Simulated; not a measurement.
# Calculated records

## Simulated STM of Au(110)-(2x1)-Sn surface alloy

The cell holds 10 atoms: 9 Au and 1 Sn. Its edges and angles: a = 4.080 Å, b = 5.770 Å, c = 23.118 Å, α = 90.0°, β = 90.0°, γ = 90.0°. Vacuum lies along c.

```xyz
10
Lattice="4.0800 0.0000 0.0000 0.0000 5.7700 0.0000 0.0000 0.0000 23.1180" Properties=species:S:1:pos:R:3
Au    0.0000    0.0000    8.5000
Au    0.0000    2.8850    8.5000
Au    2.0400    1.4425    9.9425
Au    2.0400    4.3275    9.9425
Au    0.0000    0.0000   11.4336
Au    0.0000    2.8850   11.4823
Au    2.0400    1.4542   12.9961
Au    2.0400    4.3158   12.9961
Au    0.0000    0.0000   14.3583
Sn    0.0000    2.8850   14.5744
```

* method: plane-wave DFT, PBE-D3(BJ), built-in PAW; Tersoff-Hamann images (and 3 further levels or steps)
* program: unnamed code
* settings of one run: cutoff 420 eV, 14×10×1 k-mesh, Fermi-Dirac occupations, smearing width 0.05 eV, surface Au(110)-(2x1)-Sn surface alloy, biases (-0.3, -1, -2, 0.3, 1, 2) V, heights (2.5, 4) Å, PAW set soft 2
* cost: 6 runs, 9.9 min in all on 4 threads of Arm Neoverse V1, shared host (the runs of this entry)
* notes: The program’s warnings: xc potential rough in thin density. The in-plane cell was held at the value typed in, not relaxed. Spin-orbit coupling is left out, which matters for the bands of elements this heavy.
* work function: 4.36 eV
* filled states, sample bias -0.3 V, setpoint the mean density at 2.5 Å: corrugation 1.1 Å, highest over Sn
* filled states, sample bias -0.3 V, setpoint the mean density at 4 Å: corrugation 0.53 Å, highest over Sn
* filled states, sample bias -1 V, setpoint the mean density at 2.5 Å: corrugation 0.98 Å, highest over Sn
* filled states, sample bias -1 V, setpoint the mean density at 4 Å: corrugation 0.52 Å, highest over Sn
* filled states, sample bias -2 V, setpoint the mean density at 2.5 Å: corrugation 0.89 Å, highest over Sn
* filled states, sample bias -2 V, setpoint the mean density at 4 Å: corrugation 0.44 Å, highest over Sn
* empty states, sample bias +0.3 V, setpoint the mean density at 2.5 Å: corrugation 1.1 Å, highest over Sn
* empty states, sample bias +0.3 V, setpoint the mean density at 4 Å: corrugation 0.54 Å, highest over Sn
* empty states, sample bias +1 V, setpoint the mean density at 2.5 Å: corrugation 0.95 Å, highest over Sn
* empty states, sample bias +1 V, setpoint the mean density at 4 Å: corrugation 0.46 Å, highest over Sn
* empty states, sample bias +2 V, setpoint the mean density at 2.5 Å: corrugation 1.0 Å, highest over Sn
* empty states, sample bias +2 V, setpoint the mean density at 4 Å: corrugation 0.54 Å, highest over Sn

The bright spots lie over Sn in the filled states and over Sn in the empty states, with corrugations from 0.44 to 1.1 Å. Between 3 and 5 Å the density falls as exp(−2κz) with κ from 0.99 to 1.22 Å⁻¹, so the current drops by a factor of 7.2 to 12 per ångström.

[Logs are printed without paths, hosts, clocks, repeated set-up lines and the standing remarks that a program may print on its own settings, such as how far it seeks lower states.]

[Hosts, paths, dates, database ids (printed as entryN), source tags and the programs' standing remarks are cut or masked in the printed files.]
